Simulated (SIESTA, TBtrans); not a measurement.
# 17 atomic layers of Ge(001), Ge-terminated, between Pt(100) leads (relaxed at zero bias, lead layers held): electron transport

Which level of theory is enough for the transmission of 17 atomic layers of Ge(001), Ge-terminated, between Pt(100) leads (relaxed at zero bias, lead layers held)? The current runs along the third cell vector; the first and last atoms are layers of the leads.

Program: SIESTA 5.4.2 and TBtrans 5.4.2. Level of theory: PBE, numerical atomic orbitals (DZP), PseudoDojo norm-conserving files converted to PSML; other levels are named step by step, in the first sound run; inputs show where later runs differ. Results are calculated unless marked as measured.

### Step 1. Set-up

The cell holds 43 atoms: 26 Pt and 17 Ge. Cell: a = 3.970 Å, b = 3.970 Å, c = 50.865 Å, α = 90.0°, β = 90.0°, γ = 90.0°. Regions: left electrode layer, 8 atoms (8 Pt); scattering region, 27 atoms (10 Pt and 17 Ge); right electrode layer, 8 atoms (8 Pt). The structure's axis is c.

### Step 2. Relaxation with the leads held

The cell was put together by a script, and a conductance hangs on how the channel binds, so the channel relaxes first, in a cell of fixed length. The input lists the atoms that are held; the electrode layers are among them, since they must match the electrode run.

Input file RELAX.fdf:

```
SystemLabel RELAX
NumberOfAtoms 43
NumberOfSpecies 2
%block ChemicalSpeciesLabel
  1 78 Pt
  2 32 Ge
%endblock ChemicalSpeciesLabel
LatticeConstant 1.0 Ang
%block LatticeVectors
  3.970000 0.000000 0.000000
  0.000000 3.970000 0.000000
  0.000000 0.000000 50.865080
%endblock LatticeVectors
AtomicCoordinatesFormat Ang
%block AtomicCoordinatesAndAtomicSpecies
  0.000000 0.000000 0.992500 1
  1.985000 1.985000 0.992500 1
  1.985000 0.000000 2.977500 1
  0.000000 1.985000 2.977500 1
  0.000000 0.000000 4.962500 1
  1.985000 1.985000 4.962500 1
  1.985000 0.000000 6.947500 1
  0.000000 1.985000 6.947500 1
  0.000000 0.000000 8.932500 1
  1.985000 1.985000 8.932500 1
  1.985000 0.000000 10.917500 1
  0.000000 1.985000 10.917500 1
  0.000000 0.000000 12.658010 2
  1.985000 0.000000 14.130764 2
  1.985000 1.985000 15.603517 2
  0.000000 1.985000 17.076271 2
  0.000000 0.000000 18.549025 2
  1.985000 0.000000 20.021779 2
  1.985000 1.985000 21.494532 2
  0.000000 1.985000 22.967286 2
  0.000000 0.000000 24.440040 2
  1.985000 0.000000 25.912794 2
  1.985000 1.985000 27.385547 2
  0.000000 1.985000 28.858301 2
  0.000000 0.000000 30.331055 2
  1.985000 0.000000 31.803809 2
  1.985000 1.985000 33.276562 2
  0.000000 1.985000 34.749316 2
  0.000000 0.000000 36.222070 2
  1.985000 0.000000 37.962580 1
  0.000000 1.985000 37.962580 1
  0.000000 0.000000 39.947580 1
  1.985000 1.985000 39.947580 1
  1.985000 0.000000 41.932580 1
  0.000000 1.985000 41.932580 1
  0.000000 0.000000 43.917580 1
  1.985000 1.985000 43.917580 1
  1.985000 0.000000 45.902580 1
  0.000000 1.985000 45.902580 1
  0.000000 0.000000 47.887580 1
  1.985000 1.985000 47.887580 1
  1.985000 0.000000 49.872580 1
  0.000000 1.985000 49.872580 1
%endblock AtomicCoordinatesAndAtomicSpecies
XC.Functional GGA
XC.Authors PBE
PAO.BasisSize DZP
PAO.EnergyShift 0.01 Ry
PAO.SplitNorm 0.15
Mesh.Cutoff 200 Ry
ElectronicTemperature 1200 K
Spin non-polarized
MaxSCFIterations 100
SCF.MustConverge false
SCF.DM.Tolerance 0.001
SCF.H.Tolerance 0.01 eV
SCF.Mixer.Method Pulay
SCF.Mixer.Weight 0.1
SCF.Mixer.History 8
WriteMullikenPop 1
%block kgrid.MonkhorstPack
  4 0 0 0.0
  0 4 0 0.0
  0 0 1 0.0
%endblock kgrid.MonkhorstPack
Diag.ParallelOverK true
MD.TypeOfRun Broyden
MD.Steps 14
MD.MaxForceTol 0.1 eV/Ang
MD.MaxDispl 0.15 Ang
Geometry.Must.Converge false
WriteForces true
WriteMDXmol true
%block Geometry.Constraints
  atom [1 -- 8]
  atom [36 -- 43]
%endblock Geometry.Constraints
```

The run is started by

```
$ OMP_NUM_THREADS=1 mpirun -n 4 siesta RELAX.fdf > relax.out
```

The log of the run:

```text
[set-up: chosen lines alone; mixer, timer, moment and ruler lines and repeats of a warning are left out throughout]
                           *  WELCOME TO SIESTA  *
reinit: Reading from file RELAX.fdf
reinit: System Label: RELAX
Semicore shell(s) with  8 electrons included in the valence for Pt
Semicore shell(s) with 10 electrons included in the valence for Ge
%block PAO.Basis                 # Define Basis set
# WARNING: This information might be incomplete!
Pt                    5                    # Species label, number of l-shells
 n=5   0   1                         # n, l, Nzeta
   2.496
   1.000
 n=6   0   2                         # n, l, Nzeta
   6.393      4.658
   1.000      1.000
 n=5   1   1                         # n, l, Nzeta
   2.949
   1.000
 n=6   1   1                         # n, l, Nzeta
   6.393
   1.000
 n=5   2   2                         # n, l, Nzeta
   4.859      3.270
   1.000      1.000
Ge                    4                    # Species label, number of l-shells
 n=4   0   2                         # n, l, Nzeta
   5.264      3.748
   1.000      1.000
 n=4   1   2                         # n, l, Nzeta
   6.996      5.083
   1.000      1.000
 n=3   2   1                         # n, l, Nzeta
   2.782
   1.000
 n=4   2   1                         # n, l, Nzeta
   6.996
   1.000
%endblock PAO.Basis
siesta: System type = bulk
initatomlists: Number of atoms, orbitals, and projectors:     43   800  1138
redata: Spin configuration                          = none
redata: Mesh Cutoff                                 =   200.0000 Ry
redata: Max. number of SCF Iter                     =      100
Total number of electrons:   706.000000
siesta: k-grid: Number of k-points = 11
  [ 1 -- 8 ]
  [ 36 -- 43 ]
                        Begin Broyden opt. move =      0
Attempting to read DM from file... Failed...
InitMesh: MESH = 36 x 36 x 450 = 583200
InitMesh: Mesh cutoff (required, used) =   200.000   216.315 Ry
[...]
iscf     Eharris(eV)        E_KS(eV)     FreeEng(eV)     dDmax    Ef(eV) dHmax(eV)
   scf:    1   -92286.462780  -119879.787501  -119881.234410  0.992233 -0.196813886.908861
   scf:    2  6939209.048090  2114260.565991  2114260.341298129.235377-25.549606**********
   scf:    3  -238896.690378  -109846.924261  -109847.565262129.625279 -1.798270**********
   scf:    4   -95797.237842  -112474.390651  -112474.994873  8.716371 -2.720902**********
   scf:    5  -138486.837861  -128060.810700  -128061.827227  0.321740 -2.831209558.789844
   scf:    6  -133836.457967  -133585.848929  -133587.336372  0.321323 -2.094413 62.628937
   scf:    7  -133593.646153  -133629.072279  -133630.569406  0.064625 -2.090935 27.432047
   scf:    8  -133502.260659  -133607.902138  -133609.427577  0.175953 -2.114042 59.289097
   scf:    9  -133618.668644  -133634.327897  -133635.880519  0.083438 -2.139681 34.677528
   scf:   10  -133616.931445  -133632.758982  -133634.298661  0.099663 -2.287803 39.134003
   scf:   11  -133637.218800  -133649.332304  -133650.942892  0.156629 -2.452656 25.851511
   scf:   12  -133630.075549  -133645.314423  -133646.952333  0.109538 -2.622203 31.223969
[... 144 or more further cycles, with the geometry moves between them ...]
   scf:    7  -133663.256730  -133662.039104  -133663.600679  0.011011 -2.899949  7.349615
   scf:    8  -133662.255387  -133662.212175  -133663.773683  0.005109 -2.897406  6.548674
   scf:    9  -133662.629762  -133662.433567  -133663.995509  0.001085 -2.896429  5.321318
   scf:   10  -133662.929702  -133662.826306  -133664.388350  0.003715 -2.893190  0.897166
   scf:   11  -133662.831339  -133662.836594  -133664.398243  0.001514 -2.892456  0.234722
   scf:   12  -133662.836225  -133662.836684  -133664.398641  0.000428 -2.892277  0.185832
   scf:   13  -133662.836937  -133662.837199  -133664.399083  0.000344 -2.892295  0.052464
   scf:   14  -133662.837079  -133662.837164  -133664.399113  0.000130 -2.892227  0.019042
   scf:   15  -133662.837060  -133662.837157  -133664.399061  0.000101 -2.892299  0.064873
   scf:   16  -133662.837186  -133662.837205  -133664.399114  0.000137 -2.892297  0.023264
   scf:   17  -133662.837219  -133662.837218  -133664.399122  0.000055 -2.892305  0.013798
   scf:   18  -133662.837222  -133662.837221  -133664.399125  0.000058 -2.892314  0.000853
SCF Convergence by DM+H criterion
max |DM_out - DM_in|         :     0.0000584594
max |H_out - H_in|      (eV) :     0.0008533866
SCF cycle converged after 18 iterations
[...]
siesta: E_KS(eV) =          -133662.8372
[...]
Max    0.084918    constrained
[...]
outcoor: Relaxed atomic coordinates (Ang):
[...]
siesta: Final energy (eV):
siesta:  Band Struct. =  -20803.368772
siesta:       Kinetic =   57412.046755
siesta:       Hartree =  322808.958913
siesta:         Edftu =       0.000000
siesta:       Eso     =       0.000000
siesta:    Ext. field =       0.000000
siesta:         Exch. =  -25355.423181
siesta:         Corr. =   -1552.260553
siesta:     Bulk bias =       0.000000
siesta:   Exch.-corr. =  -26907.683734
siesta:  Ion-electron = -705042.925658
siesta:       Ion-ion =  218066.766501
siesta:       Ekinion =       0.000000
siesta: D3 dispersion =       0.000000
siesta:         Total = -133662.837221
siesta:         Fermi =      -2.892314
[...]
WARNING: BASIS_ENTHALPY and BASIS_HARRIS_ENTHALPY files are deprecated. They will be removed in future releases.
[...]
Job completed
Job completed
```

It took 36 min on 4 MPI ranks of Intel Xeon Platinum 8259CL at 2.50GHz (Skylake/Cascade Lake), shared host; peak memory 1.5 GiB.

Relaxation path:

```csv
step,energy less that of the first step (eV)
1,0.0000
2,-0.1785
3,-0.3762
4,-0.3894
5,-0.4049
6,-0.4187
```

The atoms that moved most (Å):

```csv
atom,dx,dy,dz,length
Ge29,0.000,0.000,0.139,0.139
Ge13,0.000,0.000,-0.138,0.138
Pt12,0.000,0.000,0.068,0.068
Pt30,0.000,0.000,-0.067,0.067
Pt31,0.000,0.000,0.065,0.065
Pt11,0.000,0.000,-0.062,0.062
Ge28,0.000,0.000,-0.036,0.036
Ge26,0.000,0.000,-0.035,0.035
```

Numbers from this step:

```
free energy                            : -133664.3991 eV
Fermi energy                           : -2.892 eV
orbitals                               : 800
largest force component on a free atom : 0.08492 eV/Å
geometry steps                         : 7
```

The path lists 6 of the run's 7 geometries; the energy of the last one is missing from the table. From the first geometry to the last the energy changes by -0.421 eV.

### Step 3. The electrode

This step: PBE, numerical atomic orbitals (DZP), PseudoDojo norm-conserving files converted to PSML; periodic bulk run (SIESTA 5.4.2).

System of this step: principal layer of the lead. The cell holds 8 atoms: 8 Pt. Its edges and angles: a = 3.970 Å, b = 3.970 Å, c = 7.940 Å, α = 90.0°, β = 90.0°, γ = 90.0°. The structure's axis is c.

First the electrode alone: a periodic run of one principal layer, saved for the self-energies. Its Fermi level is the reference for all that follows.

Input file ELEC.fdf:

```
SystemLabel ELEC
NumberOfAtoms 8
NumberOfSpecies 2
%block ChemicalSpeciesLabel
  1 78 Pt
  2 32 Ge
%endblock ChemicalSpeciesLabel
LatticeConstant 1.0 Ang
%block LatticeVectors
  3.970000 0.000000 0.000000
  0.000000 3.970000 0.000000
  0.000000 0.000000 7.940000
%endblock LatticeVectors
AtomicCoordinatesFormat Ang
%block AtomicCoordinatesAndAtomicSpecies
  0.000000 0.000000 0.992500 1
  1.985000 1.985000 0.992500 1
  1.985000 0.000000 2.977500 1
  0.000000 1.985000 2.977500 1
  0.000000 0.000000 4.962500 1
  1.985000 1.985000 4.962500 1
  1.985000 0.000000 6.947500 1
  0.000000 1.985000 6.947500 1
%endblock AtomicCoordinatesAndAtomicSpecies
XC.Functional GGA
XC.Authors PBE
PAO.BasisSize DZP
PAO.EnergyShift 0.01 Ry
PAO.SplitNorm 0.15
Mesh.Cutoff 300 Ry
ElectronicTemperature 300 K
Spin non-polarized
MaxSCFIterations 200
SCF.MustConverge true
SCF.DM.Tolerance 0.0001
SCF.H.Tolerance 0.001 eV
SCF.Mixer.Method Pulay
SCF.Mixer.Weight 0.05
SCF.Mixer.History 10
WriteMullikenPop 1
%block kgrid.MonkhorstPack
  8 0 0 0.0
  0 8 0 0.0
  0 0 12 0.0
%endblock kgrid.MonkhorstPack
Diag.ParallelOverK true
TS.HS.Save true
TS.DE.Save true
```

The run is started by

```
$ OMP_NUM_THREADS=1 mpirun -n 4 siesta ELEC.fdf > periodic.lead.out
```

The log of the run:

```text
[set-up: chosen lines alone; mixer, timer, moment and ruler lines and repeats of a warning are left out throughout]
                           *  WELCOME TO SIESTA  *
reinit: Reading from file ELEC.fdf
reinit: System Label: ELEC
Semicore shell(s) with  8 electrons included in the valence for Pt
Semicore shell(s) with 10 electrons included in the valence for Ge
%block PAO.Basis                 # Define Basis set
# WARNING: This information might be incomplete!
Pt                    5                    # Species label, number of l-shells
 n=5   0   1                         # n, l, Nzeta
   2.496
   1.000
 n=6   0   2                         # n, l, Nzeta
   6.393      4.658
   1.000      1.000
 n=5   1   1                         # n, l, Nzeta
   2.949
   1.000
 n=6   1   1                         # n, l, Nzeta
   6.393
   1.000
 n=5   2   2                         # n, l, Nzeta
   4.859      3.270
   1.000      1.000
Ge                    4                    # Species label, number of l-shells
 n=4   0   2                         # n, l, Nzeta
   5.264      3.748
   1.000      1.000
 n=4   1   2                         # n, l, Nzeta
   6.996      5.083
   1.000      1.000
 n=3   2   1                         # n, l, Nzeta
   2.782
   1.000
 n=4   2   1                         # n, l, Nzeta
   6.996
   1.000
%endblock PAO.Basis
siesta: System type = bulk
initatomlists: Number of atoms, orbitals, and projectors:      8   152   256
redata: Spin configuration                          = none
redata: Mesh Cutoff                                 =   300.0000 Ry
redata: Max. number of SCF Iter                     =      200
Total number of electrons:   144.000000
siesta: k-grid: Number of k-points = 424
Attempting to read DM from file... Failed...
InitMesh: MESH = 48 x 48 x 90 = 207360
InitMesh: Mesh cutoff (required, used) =   300.000   355.096 Ry
[...]
iscf     Eharris(eV)        E_KS(eV)     FreeEng(eV)     dDmax    Ef(eV) dHmax(eV)
   scf:    1   -28371.127374   -28402.120645   -28402.149347  1.024533  0.466691  9.488851
   scf:    2   -28409.007989   -28405.614736   -28405.644279  0.077536  0.211273  8.510720
   scf:    3   -28426.274393   -28419.865586   -28419.902505  0.588561 -2.044163  0.101860
   scf:    4   -28419.871325   -28419.872344   -28419.909076  0.014690 -1.982768  0.155258
   scf:    5   -28419.874592   -28419.873745   -28419.911260  0.011533 -2.054573  0.011317
   scf:    6   -28419.873746   -28419.873746   -28419.911264  0.000118 -2.055221  0.009503
   scf:    7   -28419.873738   -28419.873744   -28419.911273  0.000676 -2.060501  0.000355
mix: Pulay -- inversion failed, > SVD [rank/size] 3 / 6
   scf:    8   -28419.873744   -28419.873744   -28419.911273  0.000019 -2.060435  0.000077
SCF Convergence by DM+H criterion
max |DM_out - DM_in|         :     0.0000192685
max |H_out - H_in|      (eV) :     0.0000774605
SCF cycle converged after 8 iterations
[...]
siesta: E_KS(eV) =           -28419.8737
[...]
Max    0.005025    constrained
[...]
siesta: Final energy (eV):
siesta:  Band Struct. =   -4672.665856
siesta:       Kinetic =    8100.713364
siesta:       Hartree =    4254.473955
siesta:         Edftu =       0.000000
siesta:       Eso     =       0.000000
siesta:    Ext. field =       0.000000
siesta:         Exch. =   -4855.865259
siesta:         Corr. =    -313.940213
siesta:     Bulk bias =       0.000000
siesta:   Exch.-corr. =   -5169.805471
siesta:  Ion-electron =  -17576.542012
siesta:       Ion-ion =  -18028.713580
siesta:       Ekinion =       0.000000
siesta: D3 dispersion =       0.000000
siesta:         Total =  -28419.873744
siesta:         Fermi =      -2.060435
[...]
WARNING: BASIS_ENTHALPY and BASIS_HARRIS_ENTHALPY files are deprecated. They will be removed in future releases.
[...]
Mulliken Atomic Populations:
Atom #   charge [q] valence [e]  Species
     1    -0.000000   18.000000  Pt
     2     0.000000   18.000000  Pt
     3    -0.000000   18.000000  Pt
     4     0.000000   18.000000  Pt
     5    -0.000000   18.000000  Pt
     6     0.000000   18.000000  Pt
     7    -0.000000   18.000000  Pt
     8     0.000000   18.000000  Pt
--------------------
 Total    -0.000000
[...]
Job completed
Job completed
```

Wall time 50 s (4 MPI ranks); peak memory 0.82 GiB.

Numbers from this step:

```yaml
free_energy: -28419.9113 eV
fermi_energy: -2.060 eV
orbitals: 152
largest_coupling_past_the_next_principal_layer: 0 eV
```

SIESTA lists orbital radii in bohr. The longest on the lead's atoms, 6.39 bohr, is 3.38 Å, so two such orbitals overlap up to 6.77 Å; the nearest atoms of layers two apart are 10.12 Å apart. The projectors of the pseudopotentials let the Hamiltonian reach a little farther than the overlap.

The open system couples each principal layer to its neighbours alone. The stored Hamiltonian has no element past the next layer.

[end of part 1 of 3]

[Logs are printed without paths, hosts, clocks, repeated set-up lines and the standing remarks that a program may print on its own settings, such as how far it seeks lower states.]

[Hosts, paths, dates, database ids (printed as entryN), source tags and the programs' standing remarks are cut or masked in the printed files.]

[The hand estimate by Mott's formula is printed only where it lies within 25 % of the full integral.]
